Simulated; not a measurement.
**Is Os-Re stack of (100) layers a stable metal?**

Question: is the lattice of Os-Re stack of (100) layers stable, and if so, what are its coupling constant and resistivity?

Method: DFT PBEsol, scalar-relativistic, plane waves, PAW; PAW set soft_1.

### Step 1. The starting structure

The cell holds 2 atoms: 1 Os and 1 Re. Its edges and angles: a = 2.750 Å, b = 2.750 Å, c = 12.944 Å, α = 90.0°, β = 90.0°, γ = 90.0°. Vacuum lies along c.

### Step 2. Rough relaxation

The start is far from rest, so a relaxation with loose thresholds does the first part.

Input file input.yaml:

```yaml
crystal:
  lattice:
    - [2.74983, 0.0, 0.0]
    - [0.0, 2.74983, 0.0]
    - [0.0, 0.0, 12.94442]
  atoms:
    - { symbol: Os, position: [0.0, 0.0, 0.4248935] }
    - { symbol: Re, position: [0.5, 0.5, 0.5751065] }
  periodic: [true, true, false]
kpoints:
  mp_grid: { grid: [8, 8, 1] }
hamiltonian:
  xc: pbesol
  pseudopotentials: { kind: paw, paw: { folder: soft_1 }, xc_functional: pbe }
scf:
  occupations: { method: gaussian, width: 0.1 }
output:
  forces: true
  stress: true
  eigenvalues: true
relax:
  adjacent_minimum: "off"
  f_tol: 0.05
  max_steps: 80
  cell: { stress_2d_tol: 0.02 }
```

Launch:

```bash
dft run input.yaml --threads 4 --pin off --max-ram 20480MiB --backend cpu --events-out ev --progress --plain --runs-dir out
```

Numbers of over 12 decimals in the logs are rounded to 6 here.

The program printed:

```text
Warning: crystal.periodic: the lattice vector that does not repeat stood 0.000° off the slab's normal, 12.944 Å along it as the deck builds it. The run solves the slab on a vector along the normal, 27.689 Å long, with every atom where it was (on the deck's vector they left 11.00 Å outside them, and the widest stretch free of ions among them is 1.94 Å). A fractional position that the run reports is one of the run's ce [...]
The last accepted step is kept in <dir> (removed where the run ends without a failure and the disk answers)
crystal.periodic: the lattice vector that does not repeat stood 0.000° off the slab's normal, 12.944 Å along it as the deck builds it. The run solves the slab on a vector along the normal, 27.689 Å long, with every atom where it was (on the deck's vector they left 11.00 Å outside them, and the widest stretch free of ions among them is 1.94 Å). A fractional position that the run reports is one of the run's cell, which [...]
Engine: dft, aarch64-unknown-linux-gnu
Pseudopotentials: kind: paw
Pseudopotential: Os, paw, valence charge 16, recommended cutoff 420 eV (normal), soft_1/Os.paw
Pseudopotential: Re, paw, valence charge 15, recommended cutoff 420 eV (normal), soft_1/Re.paw
Functional definition: PBEsol
  exchange = pbesol_x
  correlation = pbesol_c
Crystal: 2 atoms, lattice volume = 209.371 Å³
Basis set: ecut = 420 eV, 4177 PW (Γ), exchange–correlation on 40×40×384 points (8 copies of the dense FFT grid, shifted against one another)
Bands: 20, of which v1, the nominal top of the filled ones, is band 16 counted from 1 (15 counted from 0)
Symmetry: 8 space group operations
Space group: P4mm (ITA 99), of the structure as read, at distance tolerance 5.9e-5 Å
k-points: 15 of 64
Non-local potential: Os, projectors of the file, l = 0: 3, l = 1: 2, l = 2: 2, l = 3: 1
Non-local potential: Re, projectors of the file, l = 0: 3, l = 1: 2, l = 2: 2, l = 3: 1
PAW form: soft (Blöchl's): semilocal exchange-correlation on the pseudo side does not see the compensation charge
PAW frozen core: Os, regenerated for the run's functional, and the local potential with it (the file was generated under x = pbe(κ = 0.804, μ = 0.219515), c = pbe(β = 0.066725))
PAW frozen core: Re, regenerated for the run's functional, and the local potential with it (the file was generated under x = pbe(κ = 0.804, μ = 0.219515), c = pbe(β = 0.066725))
PAW one-centre angular grid: Os, 590 points (default); XC on 64 Gauss nodes
PAW one-centre angular grid: Re, 590 points (default); XC on 64 Gauss nodes
Initial density: superposition of atomic densities (neutral atoms: chi_scale 0, normalization atom)
Initial wavefunctions: pseudopotential atomic-orbital guess
Functional: x = pbesol(κ = 0.804, μ = 0.123457), c = pbesol(β = 0.046)
SCF iter   1: F=—  HF=-21987.377452 eV  |F-HF|=—  |Δ(HF+E_count)|=         —  Δρ=2.72e-2  dr2=4.93e0  ethr=3.10e-3  ⟨swp⟩=12.7  Hψ=2569  notcnv=0
preconditioner: auto → LDOS  [metal: Δε(μ)=0.042 eV  Ē_g=5.094 eV  σ=0.100 eV  W_gap=0.23  n_scr=16 (ndim 8)  ℏωp=9.9 eV  f_vac=0.762  D(μ)=4.03/eV (n_scr^D=16)  β→1.0]
SCF iter   2: F=—  HF=-21987.173094 eV  |F-HF|=—  |Δ(HF+E_count)|=   2.04e-1  Δρ=2.63e-2  dr2=5.07e0  ethr=3.10e-3  ⟨swp⟩=4.5  Hψ=1065  notcnv=0  defer=4
SCF iter   3: F=—  HF=-21986.352622 eV  |F-HF|=—  |Δ(HF+E_count)|=   8.20e-1  Δρ=3.85e-3  dr2=6.48e-2  ethr=3.10e-3  ⟨swp⟩=3.7  Hψ=864  notcnv=0  defer=4
SCF iter   4: F=—  HF=-21986.352686 eV  |F-HF|=—  |Δ(HF+E_count)|=   6.44e-5  Δρ=1.39e-3  dr2=1.08e-2  ethr=2.09e-4  ⟨swp⟩=3.0  Hψ=620  notcnv=0  defer=4
SCF iter   5: F=—  HF=-21986.352315 eV  |F-HF|=—  |Δ(HF+E_count)|=   3.71e-4  Δρ=5.71e-4  dr2=1.59e-3  ethr=3.49e-5  ⟨swp⟩=3.5  Hψ=585  notcnv=0  defer=4
SCF iter   6: F=—  HF=-21986.352222 eV  |F-HF|=—  |Δ(HF+E_count)|=   9.25e-5  Δρ=2.03e-4  dr2=1.12e-4  ethr=5.11e-6  ⟨swp⟩=3.5  Hψ=574  notcnv=0  defer=4
SCF iter   7: F=—  HF=-21986.352235 eV  |F-HF|=—  |Δ(HF+E_count)|=   1.23e-5  Δρ=6.02e-5  dr2=2.26e-5  ethr=3.60e-7  ⟨swp⟩=3.7  Hψ=673  notcnv=0  defer=4
SCF iter   8: F=—  HF=-21986.352232 eV  |F-HF|=—  |Δ(HF+E_count)|=   2.53e-6  Δρ=1.90e-5  dr2=8.80e-7  ethr=7.28e-8  ⟨swp⟩=3.1  Hψ=530  notcnv=0  defer=4
iter 9 did not close the SCF: its close was put off until two iterations running show no level that it waits for move by more than its bar (scf_convergence_deferred on its scf_iter line)
SCF iter   9: F=-21986.352233 eV  HF=-21986.352233 eV  |F-HF|=2.48e-8  |Δ(HF+E_count)|=   8.31e-7  Δρ=5.17e-6  dr2=6.30e-8  ethr=3.23e-10  ⟨swp⟩=15.2  Hψ=2245  notcnv=0
iter 10 did not close the SCF: its close was put off until two iterations running show no level that it waits for move by more than its bar (scf_convergence_deferred on its scf_iter line)
SCF iter  10: F=-21986.352233 eV  HF=-21986.352233 eV  |F-HF|=2.25e-8  |Δ(HF+E_count)|=   2.67e-8  Δρ=1.46e-6  dr2=9.70e-9  ethr=2.03e-10  ⟨swp⟩=4.4  Hψ=1326  notcnv=0
SCF iter  11: F=-21986.352233 eV  HF=-21986.352233 eV  |F-HF|=4.29e-9  |Δ(HF+E_count)|=   2.52e-8  Δρ=4.14e-7  dr2=4.59e-10  ethr=3.13e-11  ⟨swp⟩=4.2  Hψ=1163  notcnv=0
SCF 1 converged in 11 iterations: F = -21986.352233 eV  dr2 = 4.59e-10
  greatest PAW one-centre occupation: 1.000 electrons in one spin orbital (limit 2), on the Os atom at site 0 (counted from 0), in its partial waves of l = 0
relax step   1: F+E_penalty+E_count = -21986.35223302 eV  Δ(F+E_penalty+E_count) = +0.000e0 eV  max|allowed force component| = 2.997e0 eV/Å  Δτ_max = 0.0000 Å  P = -16.452 N/m  Ω = 209.371 Å³  fix = [c, alpha, beta]  reactions: c +0.000 N/m  (11 SCF iters, dr2 threshold 1.00e-7 eV, accepted)
Crystal: 2 atoms, lattice volume = 200.918 Å³
Basis set: ecut = 420 eV, 3985 PW (Γ), exchange–correlation on 40×40×384 points (8 copies of the dense FFT grid, shifted against one another)
Initial density: handed on by an earlier stage of this run
Initial wavefunctions: those handed on with the density
iter 1 solved again at ethr=2.95e-3 eV; its pass at ethr=3.10e-3 eV (dr2=9.16e-1 eV) is discarded
SCF iter   1: F=—  HF=-21987.088809 eV  |F-HF|=—  |Δ(HF+E_count)|=         —  Δρ=1.55e-2  dr2=9.24e-1  ethr=2.95e-3  ⟨swp⟩=1.5  Hψ=2563  notcnv=0
preconditioner: auto → LDOS  [metal: Δε(μ)=0.083 eV  Ē_g=6.166 eV  σ=0.100 eV  W_gap=0.44  n_scr=16 (ndim 8)  ℏωp=10.1 eV  f_vac=0.784  D(μ)=2.12/eV (n_scr^D=12)  β→1.0]
SCF iter   2: F=—  HF=-21987.199065 eV  |F-HF|=—  |Δ(HF+E_count)|=   1.10e-1  Δρ=1.58e-2  dr2=2.08e0  ethr=2.95e-3  ⟨swp⟩=4.5  Hψ=822  notcnv=0
SCF iter   3: F=—  HF=-21986.917681 eV  |F-HF|=—  |Δ(HF+E_count)|=   2.81e-1  Δρ=2.88e-3  dr2=4.09e-2  ethr=2.95e-3  ⟨swp⟩=3.2  Hψ=755  notcnv=0  defer=3
[...]
SCF iter   8: F=-21986.985860 eV  HF=-21986.985860 eV  |F-HF|=1.04e-7  |Δ(HF+E_count)|=   1.67e-7  Δρ=4.41e-6  dr2=1.68e-7  ethr=6.45e-10  ⟨swp⟩=13.7  Hψ=1971  notcnv=0
SCF 3 converged in 8 iterations: F = -21986.985860 eV  dr2 = 1.68e-7
relax step   3: F+E_penalty+E_count = -21986.98586038 eV  Δ(F+E_penalty+E_count) = -6.532e-2 eV  max|allowed force component| = 7.220e-1 eV/Å  Δτ_max = 0.0639 Å  P = -2.015 N/m  Ω = 204.467 Å³  energy of the carried Pulay correction = +3.020e-4 eV  fix = [c, alpha, beta]  reactions: c -0.000 N/m  (8 SCF iters, dr2 threshold 2.00e-7 eV, accepted)
[... from here on, the SCF cycles and remarks between the steps are left out ...]
relax step   4: F+E_penalty+E_count = -21987.01527387 eV  Δ(F+E_penalty+E_count) = -2.941e-2 eV  max|allowed force component| = 2.435e-1 eV/Å  Δτ_max = 0.0292 Å  P = +0.729 N/m  Ω = 205.457 Å³  energy of the carried Pulay correction = +2.404e-4 eV  fix = [c, alpha, beta]  reactions: c +0.000 N/m  (8 SCF iters, dr2 threshold 2.00e-7 eV, accepted)
relax step   5: F+E_penalty+E_count = -21987.02258845 eV  Δ(F+E_penalty+E_count) = -7.315e-3 eV  max|allowed force component| = 3.601e-1 eV/Å  Δτ_max = 0.0465 Å  P = +2.729 N/m  Ω = 210.120 Å³  energy of the carried Pulay correction = -4.552e-5 eV  fix = [c, alpha, beta]  reactions: c +0.000 N/m  (8 SCF iters, dr2 threshold 2.00e-7 eV, accepted)
relax step   6: F+E_penalty+E_count = -21987.03027750 eV  Δ(F+E_penalty+E_count) = -7.689e-3 eV  max|allowed force component| = 2.315e-1 eV/Å  Δτ_max = 0.0048 Å  P = +1.374 N/m  Ω = 212.414 Å³  energy of the carried Pulay correction = -1.838e-4 eV  fix = [c, alpha, beta]  reactions: c +0.000 N/m  (7 SCF iters, dr2 threshold 2.00e-7 eV, accepted)
relax step   7: F+E_penalty+E_count = -21987.03279114 eV  Δ(F+E_penalty+E_count) = -2.514e-3 eV  max|allowed force component| = 3.523e-2 eV/Å  Δτ_max = 0.0019 Å  P = -0.070 N/m  Ω = 213.949 Å³  energy of the carried Pulay correction = -2.756e-4 eV  fix = [c, alpha, beta]  reactions: c -0.000 N/m  (6 SCF iters, dr2 threshold 2.00e-7 eV, accepted)
relax step   8: F+E_penalty+E_count = -21987.03279457 eV  Δ(F+E_penalty+E_count) = -3.426e-6 eV  max|allowed force component| = 2.378e-2 eV/Å  Δτ_max = 0.0020 Å  P = +0.014 N/m  Ω = 214.115 Å³  energy of the carried Pulay correction = -2.854e-4 eV  fix = [c, alpha, beta]  reactions: c +0.000 N/m  (7 SCF iters, dr2 threshold 8.48e-9 eV, accepted)
relax step   9: F+E_penalty+E_count = -21987.03320187 eV  Δ(F+E_penalty+E_count) = -4.073e-4 eV  max|allowed force component| = 2.345e-2 eV/Å  Δτ_max = 0.0000 Å  P = +0.024 N/m  Ω = 214.115 Å³  fix = [c, alpha, beta]  reactions: c +0.000 N/m  stress off target by 2.45e-2 N/m on what of the cell is left free  SCF on the basis re-selected at this cell (its energy is not comparable with the rows above)  (8 SCF iters)
relax step  10: F+E_penalty+E_count = -21987.03322495 eV  Δ(F+E_penalty+E_count) = -2.308e-5 eV  max|allowed force component| = 4.038e-4 eV/Å  Δτ_max = 0.0008 Å  P = -0.005 N/m  Ω = 214.041 Å³  energy of the carried Pulay correction = +6.093e-6 eV  fix = [c, alpha, beta]  reactions: c -0.000 N/m  (7 SCF iters, dr2 threshold 1.05e-9 eV, accepted)
iter 1 solved again at ethr=3.78e-7 eV; its pass at ethr=3.10e-3 eV (dr2=1.17e-4 eV) is discarded
SCF iter   1: F=—  HF=-21987.033229 eV  |F-HF|=—  |Δ(HF+E_count)|=         —  Δρ=1.13e-6  dr2=4.15e-9  ethr=3.78e-7  ⟨swp⟩=6.4  Hψ=3912  notcnv=0
eigensolver tolerance schedule: the retry pair's looser diagonalisation over-reported the residual by 28260.20 of it (diagonalisation noise at an unbounded share of the residual, at the tolerance the schedule requests for it); recorded, not acted on — ethr = c·dr2/N_el stays at c = 1.0e-1
SCF iter   2: F=—  HF=-21987.033217 eV  |F-HF|=—  |Δ(HF+E_count)|=   1.19e-5  Δρ=2.17e-6  dr2=1.82e-8  ethr=1.34e-11  ⟨swp⟩=7.5  Hψ=1409  notcnv=0
SCF iter   3: F=—  HF=-21987.033217 eV  |F-HF|=—  |Δ(HF+E_count)|=  8.69e-10  Δρ=8.22e-7  dr2=2.77e-9  ethr=1.34e-11  ⟨swp⟩=3.6  Hψ=669  notcnv=0
SCF iter   4: F=—  HF=-21987.033217 eV  |F-HF|=—  |Δ(HF+E_count)|=  5.71e-10  Δρ=5.90e-7  dr2=1.44e-9  ethr=8.94e-12  ⟨swp⟩=1.1  Hψ=310  notcnv=0
SCF iter   5: F=—  HF=-21987.033217 eV  |F-HF|=—  |Δ(HF+E_count)|=  2.18e-11  Δρ=2.75e-7  dr2=3.90e-10  ethr=4.63e-12  ⟨swp⟩=2.2  Hψ=391  notcnv=0
SCF iter   6: F=—  HF=-21987.033217 eV  |F-HF|=—  |Δ(HF+E_count)|=  7.64e-11  Δρ=7.96e-8  dr2=8.19e-11  ethr=1.26e-12  ⟨swp⟩=3.2  Hψ=593  notcnv=0
SCF iter   7: F=—  HF=-21987.033217 eV  |F-HF|=—  |Δ(HF+E_count)|=  9.09e-11  Δρ=3.42e-8  dr2=1.12e-11  ethr=1.00e-12  ⟨swp⟩=1.4  Hψ=321  notcnv=0
SCF iter   8: F=-21987.033217 eV  HF=-21987.033217 eV  |F-HF|=2.18e-11  |Δ(HF+E_count)|=  8.00e-11  Δρ=7.26e-9  dr2=1.50e-13  ethr=1.00e-12  ⟨swp⟩=12.8  Hψ=2314  notcnv=0
SCF 11 converged in 8 iterations: F = -21987.033217 eV  dr2 = 1.50e-13
relax step  11: F+E_penalty+E_count = -21987.03321722 eV  Δ(F+E_penalty+E_count) = +7.724e-6 eV  max|allowed force component| = 3.987e-4 eV/Å  Δτ_max = 0.0000 Å  P = -0.005 N/m  Ω = 214.041 Å³  fix = [c, alpha, beta]  reactions: c -0.000 N/m  stress off target by 4.77e-3 N/m on what of the cell is left free  SCF on the basis re-selected at this cell (its energy is not comparable with the rows above)  (8 SCF iters)
basis re-selected at this cell: Δ(F+E_penalty+E_count) = +7.724e-6 eV, ΔP = +0.000 N/m vs the last step (what re-selecting the basis moved, of the pressure what is left beyond the Pulay correction that the steps carried, after the strain that the cell walked since its last selection, with what the two solves' SCF thresholds leave and, on support functions, any second-order correction that the steps lacked; it is no m [...]
SCF converged after 8 iterations
Free energy (F): -21987.033217 eV
Harris-Foulkes:  -21987.033217 eV  (|F-HF|=2.18e-11)
Internal energy: -21987.022310 eV  (E = F + TS)
E sigma→0 (E₀):  -21987.027763 eV
Entropy (-TS):   -0.010908 eV (-5.454 meV/atom)
Fermi energy:    -4.863375 eV
--- Per-component energies (eV) ---
  E_band       = -1061.847867
  E_kinetic    = 1014.227169
  E_local      = -68326.264147  (includes V_loc(G=0)·N_el)
  E_nonlocal   = 286.716512
  E_hartree    = 33451.180483
  E_xc         = -583.348759
  E_vxc        = -531.408545  (∫ρ·V_xc dr)
  E_paw        = -17492.267523  (= ΣΔE_a)
  E_vpaw       = -407.480321  (= ΣTr[D̂ρ^β])
  E_aug_tail   = 0.000512  (compensation charges beyond the density's cutoff)
  E_ewald      = 29662.252119
  E_core_change = 0.481324  (= ΣΔE_core)
  E_smearing   = -0.010908  (= −TS)
  E_closure    = -0.000000  (closes the sum)
  Σ components = -21987.033217   (vs F -21987.033217, Δ=0.00e0)
--- Forces (eV/Å), atoms counted from 1 ---
  atom   1  Os    -0.00000000     0.00000000     0.00039881
  atom   2  Re     0.00000000     0.00000000    -0.00039849
  max |Σ_I F_I| component: 3.24e-7 eV/Å
--- 2D stress c σ (N/m, compression-positive) ---
       -0.004772      -0.000000      -0.000000
       -0.000000      -0.004772      -0.000000
       -0.000000      -0.000000      -0.000000
  P = ½ c Tr σ = -0.0048 N/m
--- Band table (eV; the first three rows and the last of 15) ---
  k-point 0: bands = [... 12 lower, -6.8559, -6.8559, -6.5091, -5.3377, -5.2473, -2.7411, -2.7411, -1.6090]
  k-point 1: bands = [... 12 lower, -7.0333, -6.9307, -5.8751, -5.6244, -5.3797, -3.4768, -2.2788, -1.9213]
  k-point 2: bands = [... 12 lower, -7.1976, -7.1640, -6.8748, -4.9271, -4.6001, -4.1192, -2.3708, -1.7167]
  k-point 14: bands = [... 12 lower, -4.9651, -4.9651, -3.8568, -3.0484, -2.1816, -0.7646, -0.4313, -0.4313]
--- Relaxed structure (9 steps of the walk, 9 accepted, 2 SCFs on fresh bases) ---
  F+E_penalty+E_count = -21987.03321722 eV   max|allowed force component| = 3.987e-4 eV/Å   (the final SCF, on the basis selected at the relaxed cell)
  cell:  # Å, volume = 214.0412 Å³
    - [2.780330, 0, 0]
    - [0, 2.780330, 0.0]
    - [0, 0.0, 27.68884032292]
  atoms:
    - { symbol: Os, position: [0, 0, 0.206250] }
    - { symbol: Re, position: [0.5, 0.5, 0.261246] }
```

Elapsed: 27 s, on 4 threads of Arm Neoverse V1, shared host; peak memory 0.49 GiB; 1.7 min of CPU time.

Step by step:

```tsv
step	energy less that of the first step (eV)	largest force component (eV/Å)	volume (Å³)
1	0.0000	2.9967	209.37
2	-0.5683	1.5753	200.92
3	-0.6336	0.7220	204.47
4	-0.6630	0.2435	205.46
5	-0.6704	0.3601	210.12
6	-0.6780	0.2315	212.41
7	-0.6806	0.0352	213.95
8	-0.6806	0.0238	214.11
9*	-0.6810	0.0234	214.11
10	-0.6810	0.0004	214.04
11*	-0.6810	0.0004	214.04
```

Relaxation steps marked * repeat the geometry before them on a plane-wave basis chosen anew for their cell, so energy and pressure can jump there.

The run keeps the 8 symmetry operations that it works with, so distortions that break them were not tested.

```tsv
cell as run	before	after	change
a (Å)	2.750	2.780	+1.1 %
b (Å)	2.750	2.780	+1.1 %
```

The atoms that moved most (Å, along periodic axes as changes of fractional coordinates times the final cell, across vacuum about the mean position):

```tsv
atom	dx	dy	dz	length
Os1	0.000	0.000	0.211	0.211
Re2	0.000	0.000	-0.211	0.211
```

Final coordinates:

```cif
data_structure
_symmetry_space_group_name_H-M 'P 1'
_symmetry_Int_Tables_number 1
_cell_length_a 2.7803
_cell_length_b 2.7803
_cell_length_c 27.6888
_cell_angle_alpha 90.000
_cell_angle_beta 90.000
_cell_angle_gamma 90.000
_cell_volume 214.04
loop_
_atom_site_label
_atom_site_type_symbol
_atom_site_fract_x
_atom_site_fract_y
_atom_site_fract_z
_atom_site_occupancy
Os1 Os 0.00000 0.00000 0.20625 1
Re2 Re 0.50000 0.50000 0.26125 1
```

Numbers from this step:

```yaml
metallic_on_mesh: yes
gap_on_the_k_mesh: 0 eV
```

The relaxation ends with a largest force component of 4.0e-4 eV/Å.

(Part 1 of 3 ends here.)

[Logs are printed without paths, hosts, clocks, repeated set-up lines and the standing remarks that a program may print on its own settings, such as how far it seeks lower states.]

[Hosts, paths, dates, database ids (printed as entryN), source tags and the programs' standing remarks are cut or masked in the printed files.]
